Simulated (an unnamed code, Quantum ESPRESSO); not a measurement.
# BeSi (Pm-3m): phonons by level of theory

Aim: how far do the phonons of BeSi (Pm-3m) hang on the functional and the potentials?

Program: Quantum ESPRESSO 7.5. Level of theory: DFT LDA, scalar-relativistic, plane waves, JTH PAW pseudopotentials. Results are calculated unless marked as measured.

The structure was built from a prototype and need not be the compound's stable phase.

**1. Starting point**

It takes space group Pm-3m (No. 221, cubic). The conventional cell has a = 2.796 Å, b = 2.796 Å, c = 2.796 Å, α = 90.00°, β = 90.00°, γ = 90.00°. Nearest to Be lie 8 Si at 2.42 Å. Nearest to Si lie 8 Be at 2.42 Å. Farther neighbours are not listed.

Structure file:

```cif
data_structure
_symmetry_space_group_name_H-M 'Pm-3m'
_symmetry_Int_Tables_number 221
_cell_length_a 2.7957
_cell_length_b 2.7957
_cell_length_c 2.7957
_cell_angle_alpha 90.000
_cell_angle_beta 90.000
_cell_angle_gamma 90.000
_cell_volume 21.85
loop_
_atom_site_label
_atom_site_type_symbol
_atom_site_symmetry_multiplicity
_atom_site_Wyckoff_symbol
_atom_site_fract_x
_atom_site_fract_y
_atom_site_fract_z
_atom_site_occupancy
Be1 Be 1 a 0.00000 0.00000 0.00000 1
Si1 Si 1 b 0.50000 0.50000 0.50000 1
```

**2. A first look**

Before anything dear is run, a loose run with smearing shows whether this is a metal and how far the cell is from rest.

probe.in

```
&control
   calculation = 'scf'
   prefix = 'x'
   outdir = './tmp'
   pseudo_dir = './pseudo'
   tprnfor = .true.
   tstress = .true.
   verbosity = 'high'
/
&system
   ibrav = 0
   nat = 2
   ntyp = 2
   ecutwfc = 50.0
   ecutrho = 250.0
   occupations = 'smearing'
   smearing = 'gaussian'
   degauss = 0.01
/
&electrons
   conv_thr = 1.0d-07
   mixing_beta = 0.7
   electron_maxstep = 100
/
ATOMIC_SPECIES
 Be      9.0122  Be.upf
 Si     28.0850  Si.upf
CELL_PARAMETERS angstrom
     2.795656530    0.000000000    0.000000000
     0.000000000    2.795656530    0.000000000
     0.000000000    0.000000000    2.795656530
ATOMIC_POSITIONS crystal
 Be     0.000000000   0.000000000   0.000000000
 Si     0.500000000   0.500000000   0.500000000
K_POINTS automatic
 6 6 6 0 0 0
```

Run with:

```bash
> OMP_NUM_THREADS=1 mpirun -n 4 pw.x -nk 4 -in probe.in > probe.out
```

Output:

```text
[banners, grids, parts of the stress and lines that vanish by symmetry left out]
Program PWSCF v.7.5
     file Be.upf: wavefunction(s)  2P 0P renormalized
     file Si.upf: wavefunction(s)  0S 0P renormalized
[...]
kinetic-energy cutoff     =      50.0000  Ry
     charge density cutoff     =     250.0000  Ry
     scf convergence threshold =      1.0E-07
[...]
Exchange-correlation= SLA PW NOGX NOGC
                           (   1   4   0   0   0   0   0)
[...]
48 Sym. Ops., with inversion, found
[...]
(     0          1          0      )
                  (     0          0          1      )
[...]
(  0.0000000  1.0000000  0.0000000 )
                  (  0.0000000  0.0000000  1.0000000 )
[...]
(     0         -1          0      )
                  (     0          0          1      )
[...]
(  0.0000000 -1.0000000  0.0000000 )
[...]
(     0          0          1      )
                  (     1          0          0      )
[...]
( -1.0000000  0.0000000  0.0000000 )
                  (  0.0000000  1.0000000  0.0000000 )
[...]
number of k points=    20  Gaussian smearing, width (Ry)=  0.0100
[...]
End of self-consistent calculation
[...]
the Fermi energy is    10.3302 ev
!    total energy              =     -73.77656051 Ry
[...]
convergence has been achieved in   5 iterations
[...]
atom    1 type  1   force =     0.00000000    0.00000000    0.00000000
     atom    2 type  2   force =     0.00000000    0.00000000    0.00000000
[...]
Total force =     0.000000     Total SCF correction =     0.000000
[...]
total   stress  (Ry/bohr**3)                   (kbar)     P=       -6.59
[...]
XML data file, charge density, pseudopotentials, collected wavefunctions

   JOB DONE.
```

Run time: 1.2 s. Hardware: 4 MPI ranks of Arm Neoverse V2, shared host.

Read from the output:

```yaml
volume_per_atom: 10.92 Å³
pressure: -0.659 GPa
gap_on_the_k_mesh: 0 eV
```

No gap opens on this mesh, so smearing is kept; the start stands at -0.66 GPa.

**3. Relaxation**

The harmonic expansion starts where the forces on the atoms vanish, and stress shifts the frequencies, so cell and atoms are relaxed with tight thresholds.

relax.in

```
&control
   calculation = 'vc-relax'
   prefix = 'x'
   outdir = './tmp'
   pseudo_dir = './pseudo'
   tprnfor = .true.
   tstress = .true.
   forc_conv_thr = 2.0d-05
   etot_conv_thr = 1.0d-07
   nstep = 40
/
&system
   ibrav = 0
   nat = 2
   ntyp = 2
   ecutwfc = 50.0
   ecutrho = 250.0
   occupations = 'smearing'
   smearing = 'mv'
   degauss = 0.02
/
&electrons
   conv_thr = 1.0d-11
   mixing_beta = 0.7
   electron_maxstep = 100
/
&ions
/
&cell
   press_conv_thr = 0.2
/
ATOMIC_SPECIES
 Be      9.0122  Be.upf
 Si     28.0850  Si.upf
CELL_PARAMETERS angstrom
     2.795656530    0.000000000    0.000000000
     0.000000000    2.795656530    0.000000000
     0.000000000    0.000000000    2.795656530
ATOMIC_POSITIONS crystal
 Be     0.000000000   0.000000000   0.000000000
 Si     0.500000000   0.500000000   0.500000000
K_POINTS automatic
 12 12 12 0 0 0
```

Run with:

```bash
> OMP_NUM_THREADS=1 mpirun -n 4 pw.x -nk 4 -in relax.in > relax.out
```

Output:

```text
[banners, grids, parts of the stress and lines that vanish by symmetry left out]
[banner, memory and clock lines left out]
Program PWSCF v.7.5

[...]
kinetic-energy cutoff     =      50.0000  Ry
     charge density cutoff     =     250.0000  Ry
     scf convergence threshold =      1.0E-11
[...]
energy convergence thresh.=      1.0E-07
     force convergence thresh. =      2.0E-05
     press convergence thresh. =      2.0E-01
     Exchange-correlation= SLA PW NOGX NOGC
                           (   1   4   0   0   0   0   0)
[...]
48 Sym. Ops., with inversion, found
[...]
number of k points=    84  Marzari-Vanderbilt smearing, width (Ry)=  0.0200
[...]
End of self-consistent calculation
[...]
the Fermi energy is    10.5852 ev
!    total energy              =     -73.78105185 Ry
[...]
convergence has been achieved in   7 iterations
[...]
atom    1 type  1   force =     0.00000000    0.00000000    0.00000000
     atom    2 type  2   force =     0.00000000    0.00000000    0.00000000
     Total force =     0.000000     Total SCF correction =     0.000000
[...]
total   stress  (Ry/bohr**3)                   (kbar)     P=        0.06
[...]
bfgs converged in   1 scf cycles and   0 bfgs steps
[...]
End of BFGS Geometry Optimization
     Final enthalpy           =     -73.7810518527 Ry
[...]
CELL_PARAMETERS (angstrom)
[...]
ATOMIC_POSITIONS (crystal)
Be               0.0000000000        0.0000000000        0.0000000000
Si               0.5000000000        0.5000000000        0.5000000000
[...]
Final scf calculation at the relaxed structure.
[...]
kinetic-energy cutoff     =      50.0000  Ry
     charge density cutoff     =     250.0000  Ry
     scf convergence threshold =      1.0E-11
[...]
press convergence thresh. =      2.0E-01
     Exchange-correlation= SLA PW NOGX NOGC
                           (   1   4   0   0   0   0   0)
[...]
48 Sym. Ops., with inversion, found
[...]
number of k points=    84  Marzari-Vanderbilt smearing, width (Ry)=  0.0200
[...]
c_bands:  1 eigenvalues not converged
     c_bands:  1 eigenvalues not converged
     c_bands:  1 eigenvalues not converged
[...]
End of self-consistent calculation
[...]
the Fermi energy is    10.5852 ev
!    total energy              =     -73.78105185 Ry
[...]
convergence has been achieved in   7 iterations
[...]
atom    1 type  1   force =     0.00000000    0.00000000    0.00000000
     atom    2 type  2   force =     0.00000000    0.00000000    0.00000000
     Total force =     0.000000     Total SCF correction =     0.000000
[...]
total   stress  (Ry/bohr**3)                   (kbar)     P=        0.07
[...]
XML data file, charge density, pseudopotentials, collected wavefunctions
```

Elapsed: 4.2 s, on 4 MPI ranks.

Little changed from the start: no atom moved by 0.005 Å and no cell edge by 0.1 %.

This step gave:

| Quantity | Value |
| --- | --- |
| pressure | 0.007000 GPa |

**4. Ground state**

Perturbation theory inherits every error of the wavefunctions, so the threshold is set near the limit of the arithmetic. Smearing stays on, as the first look found no gap above 0.3 eV.

scf.in, as its differences from relax.in of step 3:

```diff
@@ -1,3 +1,3 @@
 &control
-   calculation = 'vc-relax'
+   calculation = 'scf'
    prefix = 'x'
@@ -7,5 +7,2 @@
    tstress = .true.
-   forc_conv_thr = 2.0d-05
-   etot_conv_thr = 1.0d-07
-   nstep = 40
 /
@@ -22,10 +19,5 @@
 &electrons
-   conv_thr = 1.0d-11
+   conv_thr = 1.0d-12
    mixing_beta = 0.7
    electron_maxstep = 100
-/
-&ions
-/
-&cell
-   press_conv_thr = 0.2
 /
```

Run with:

```bash
> OMP_NUM_THREADS=1 mpirun -n 4 pw.x -nk 4 -in scf.in > scf.out
```

Output:

```text
[banners, grids, parts of the stress and lines that vanish by symmetry left out]
[banner, memory and clock lines left out]
Program PWSCF v.7.5

[...]
kinetic-energy cutoff     =      50.0000  Ry
     charge density cutoff     =     250.0000  Ry
     scf convergence threshold =      1.0E-12
[...]
Exchange-correlation= SLA PW NOGX NOGC
                           (   1   4   0   0   0   0   0)
[...]
48 Sym. Ops., with inversion, found
[...]
number of k points=    84  Marzari-Vanderbilt smearing, width (Ry)=  0.0200
[...]
End of self-consistent calculation
[...]
the Fermi energy is    10.5852 ev
!    total energy              =     -73.78105185 Ry
[...]
convergence has been achieved in   8 iterations
[...]
atom    1 type  1   force =     0.00000000    0.00000000    0.00000000
     atom    2 type  2   force =     0.00000000    0.00000000    0.00000000
     Total force =     0.000000     Total SCF correction =     0.000000
[...]
total   stress  (Ry/bohr**3)                   (kbar)     P=        0.06
[...]
XML data file, charge density, pseudopotentials, collected wavefunctions
```

Wall time 2.5 s (4 MPI ranks); 9.6 s of CPU time.

Read from the output:

* pressure: 0.006000 GPa

The cell stands at 0.0060 GPa, close enough for phonons.

**5. Linear response at Γ**

At q = 0 one unit cell holds all displacements; symmetry groups them into irreducible representations that are solved one by one. With smeared occupations no response to a homogeneous field can be asked.

ph.in

```
phonons
&inputph
   prefix = 'x'
   outdir = './tmp'
   fildyn = 'g.dyn'
   tr2_ph = 1.0d-18
   alpha_mix(1) = 0.4
   nmix_ph = 8
/
0.000000000000 0.000000000000 0.000000000000
```

Run with:

```bash
> OMP_NUM_THREADS=1 mpirun -n 4 ph.x -nk 4 -in ph.in > ph.out
```

Output:

```text
[banners, grids, parts of the stress and lines that vanish by symmetry left out]
[banner, memory and clock lines left out]
Program PHONON v.7.5

     ./tmp/x.save/

     file Be.upf: wavefunction(s)  2P 0P renormalized
     file Si.upf: wavefunction(s)  0S 0P renormalized

     IMPORTANT: XC functional enforced from input :
     Exchange-correlation= PW
                           (   1   4   0   0   0   0   0)
     Any further DFT definition will be discarded
     Please, verify this is what you really want

     G-vector sticks info

     Check: negative core charge=   -0.000002

     negative rho (up, down):  7.074E-03 0.000E+00
     Reading collected, re-writing distributed wavefunctions in ./tmp/

     Number and degeneracy of irreps per q-point
       N         xq(1)         xq(2)         xq(3)   N irreps
       1   0.000000000   0.000000000   0.000000000       2
        3   3

     Calculation of q =    0.0000000   0.0000000   0.0000000

     phonons

     bravais-lattice index     =            0
     lattice parameter (alat)  =       5.2830  a.u.
     unit-cell volume          =     147.4511 (a.u.)^3
     number of atoms/cell      =            2
     number of atomic types    =            2
     kinetic-energy cut-off    =      50.0000  Ry
     charge density cut-off    =     250.0000  Ry
     convergence threshold     =      1.0E-18
     beta                      =       0.4000
     number of iterations used =            8
     Exchange-correlation= PW
                           (   1   4   0   0   0   0   0)

     celldm(1)=    5.28303  celldm(2)=    0.00000  celldm(3)=    0.00000
     celldm(4)=    0.00000  celldm(5)=    0.00000  celldm(6)=    0.00000

     crystal axes: (cart. coord. in units of alat)
               a(1) = (  1.0000  0.0000  0.0000 )
               a(2) = (  0.0000  1.0000  0.0000 )
               a(3) = (  0.0000  0.0000  1.0000 )

     reciprocal axes: (cart. coord. in units 2 pi/alat)
               b(1) = (  1.0000  0.0000  0.0000 )
               b(2) = (  0.0000  1.0000  0.0000 )
               b(3) = (  0.0000  0.0000  1.0000 )

     Atoms inside the unit cell:

     Cartesian axes

     site n.  atom      mass           positions (alat units)
        1  Be      9.0122   tau(    1) = (    0.00000    0.00000    0.00000  )
        2  Si     28.0850   tau(    2) = (    0.50000    0.50000    0.50000  )

     Computing dynamical matrix for
                    q = (   0.0000000   0.0000000   0.0000000 )

     49 Sym.Ops. (with q -> -q+G )

     G cutoff =  176.7444  (   9795 G-vectors)     FFT grid: ( 27, 27, 27)
     G cutoff =  141.3955  (   7075 G-vectors)  smooth grid: ( 24, 24, 24)

     number of k points=    84  Marzari-Vanderbilt smearing, width (Ry)=  0.0200
                       cart. coord. in units 2pi/alat
        k(    1) = (   0.0000000   0.0000000   0.0000000), wk =   0.0011574
        k(    2) = (   0.0000000   0.0000000   0.0833333), wk =   0.0069444
        k(    3) = (   0.0000000   0.0000000   0.1666667), wk =   0.0069444
        [... further k-points left out ...]

     PseudoPot. # 1 for Be read from file:
     ./pseudo/Be.upf
     Pseudo is Projector augmented-wave + core cor, Zval =  4.0
     Shape of augmentation charge: SINC**2
     Using radial grid of  888 points,  4 beta functions with:
                l(1) =   0
                l(2) =   0
                l(3) =   1
                l(4) =   1
     Q(r) pseudized with 0 coefficients

     PseudoPot. # 2 for Si read from file:
     ./pseudo/Si.upf
     Pseudo is Projector augmented-wave + core cor, Zval =  4.0
     Shape of augmentation charge: BESSEL
     Using radial grid of  988 points,  4 beta functions with:
                l(1) =   0
                l(2) =   0
                l(3) =   1
                l(4) =   1
     Q(r) pseudized with 0 coefficients

     Mode symmetry, O_h (m-3m)  point group:

     Atomic displacements:
     There are    2 irreducible representations

     Representation     1      3 modes -  To be done

     Representation     2      3 modes -  To be done

     Alpha used in Ewald sum =   2.6000

     negative rho (up, down):  7.074E-03 0.000E+00

     Representation #   1 modes #   1   2   3

     Self-consistent Calculation
      iter #   1   av.it.:   4.6
      thresh= 1.000E-02 alpha_mix =  0.400 |ddv_scf|^2 =  6.659E-08
      iter #   2   av.it.:  11.1
      thresh= 2.580E-05 alpha_mix =  0.400 |ddv_scf|^2 =  1.707E-08
      iter #   3   av.it.:  11.4
      thresh= 1.307E-05 alpha_mix =  0.400 |ddv_scf|^2 =  7.530E-10
      iter #   4   av.it.:  11.7
      thresh= 2.744E-06 alpha_mix =  0.400 |ddv_scf|^2 =  1.156E-11
      iter #   5   av.it.:  11.8
      thresh= 3.400E-07 alpha_mix =  0.400 |ddv_scf|^2 =  1.794E-12
      iter #   6   av.it.:  12.0
      thresh= 1.339E-07 alpha_mix =  0.400 |ddv_scf|^2 =  7.045E-15
      iter #   7   av.it.:  12.5
      thresh= 8.393E-09 alpha_mix =  0.400 |ddv_scf|^2 =  9.986E-17
      iter #   8   av.it.:  12.0
      thresh= 9.993E-10 alpha_mix =  0.400 |ddv_scf|^2 =  1.228E-18
      iter #   9   av.it.:  12.5
      thresh= 1.108E-10 alpha_mix =  0.400 |ddv_scf|^2 =  8.427E-22

     End of self-consistent calculation

     Convergence has been achieved

     Representation #   2 modes #   4   5   6

     Self-consistent Calculation
      iter #   1   av.it.:   6.0
      thresh= 1.000E-02 alpha_mix =  0.400 |ddv_scf|^2 =  7.697E-07
      iter #   2   av.it.:  10.0
      thresh= 8.773E-05 alpha_mix =  0.400 |ddv_scf|^2 =  1.158E-07
      iter #   3   av.it.:  11.0
      thresh= 3.403E-05 alpha_mix =  0.400 |ddv_scf|^2 =  4.634E-09
      iter #   4   av.it.:  12.1
      thresh= 6.807E-06 alpha_mix =  0.400 |ddv_scf|^2 =  6.074E-11
      iter #   5   av.it.:  10.8
      thresh= 7.794E-07 alpha_mix =  0.400 |ddv_scf|^2 =  3.091E-12
      iter #   6   av.it.:  11.2
      thresh= 1.758E-07 alpha_mix =  0.400 |ddv_scf|^2 =  3.730E-14
      iter #   7   av.it.:  12.2
      thresh= 1.931E-08 alpha_mix =  0.400 |ddv_scf|^2 =  3.141E-17
      iter #   8   av.it.:  11.9
      thresh= 5.605E-10 alpha_mix =  0.400 |ddv_scf|^2 =  6.192E-18
      iter #   9   av.it.:  11.1
      thresh= 2.488E-10 alpha_mix =  0.400 |ddv_scf|^2 =  1.080E-21

     End of self-consistent calculation

     Convergence has been achieved

     Number of q in the star =    1
     List of q in the star:
          1   0.000000000   0.000000000   0.000000000

     Diagonalizing the dynamical matrix

     q = (    0.000000000   0.000000000   0.000000000 )

 **************************************************************************
     freq (    1) =      -0.204423 [THz] =      -6.818816 [cm-1]
     freq (    2) =      -0.204423 [THz] =      -6.818816 [cm-1]
     freq (    3) =      -0.204423 [THz] =      -6.818816 [cm-1]
     freq (    4) =       9.312472 [THz] =     310.630637 [cm-1]
     freq (    5) =       9.312472 [THz] =     310.630637 [cm-1]
     freq (    6) =       9.312472 [THz] =     310.630637 [cm-1]
 **************************************************************************

     Mode symmetry, O_h (m-3m)  point group:

     freq (   1-   3) =         -6.8  [cm-1]   --> T_1u G_15  G_4- I
     freq (   4-   6) =        310.6  [cm-1]   --> T_1u G_15  G_4- I
```

Elapsed: 22 s, on 4 MPI ranks.

Read from the output:

| Quantity | Value |
| --- | --- |
| largest acoustic frequency at the zone centre before the sum rule | -6.82 cm⁻¹ |
| highest optical zone-centre mode (no LO-TO term) | 310.6 cm⁻¹ |
| lowest optical zone-centre mode | 310.6 cm⁻¹ |

The acoustic modes at Γ come out as far as 6.8 cm⁻¹ from zero, where they should vanish, a small numerical error.

**6. Modes with the sum rule**

A rigid shift of the crystal must cost nothing, but grids and finite bases break this; the acoustic sum rule is imposed before the matrix is diagonalised again.

dynmat.in

```
&input
   fildyn = 'g.dyn'
   asr = 'simple'
   fileig = 'dynmat.eig'
/
```

Run with:

```bash
> dynmat.x -in dynmat.in > dynmat.out
```

Output:

```text
[banner, memory and clock lines left out]
Program DYNMAT v.7.5

     Reading Dynamical Matrix from file g.dyn
     ...Force constants read
     ...epsilon and Z* not read (not found on file)
     A direction for q was not specified:TO-LO splitting will be absent

     Polarizability (A^3 units)
     multiply by 1.000000 for Clausius-Mossotti correction
         0.000000    0.000000    0.000000
         0.000000    0.000000    0.000000
         0.000000    0.000000    0.000000

     IR activities are in (D/A)^2/amu units

# mode   [cm-1]    [THz]      IR
    1     -0.00   -0.0000    0.0000
    2      0.00    0.0000    0.0000
    3      0.00    0.0000    0.0000
    4    310.82    9.3181    0.0000
    5    310.82    9.3181    0.0000
    6    310.82    9.3181    0.0000
```

Elapsed: 0.47 s, on 1 thread.

Read from the output:

```yaml
highest_optical_zone_centre_mode_no_lo_to_term: 310.8 cm⁻¹
lowest_optical_zone_centre_mode: 310.8 cm⁻¹
```

Unit eigenvectors of the mass-weighted matrix after the sum rule; no LO-TO term. The modes at Γ (shares of kinetic energy by element, %):

```
mode  frequency (cm⁻¹)  symmetry  Be %  Si %
   1               0.0  acoustic    24    76
   2               0.0  acoustic    24    76
   3               0.0  acoustic    24    76
   4             310.8       T1u    76    24
   5             310.8       T1u    76    24
   6             310.8       T1u    76    24
```

Displacements in mode 4 (310.8 cm⁻¹), the largest set to 1:
```
Be1  0.00  0.00  1.00
Si2  0.00  0.00 -0.32
```

The rule moves no optical mode by more than 0.2 cm⁻¹.

(Continued in part 2 of 2.)

[Host names and launcher messages were left out of these logs when they were recorded.]

[Logs are printed without paths, hosts, clocks, repeated set-up lines and the standing remarks that a program may print on its own settings, such as how far it seeks lower states.]

[Hosts, paths, dates, database ids (printed as entryN), source tags and the programs' standing remarks are cut or masked in the printed files.]
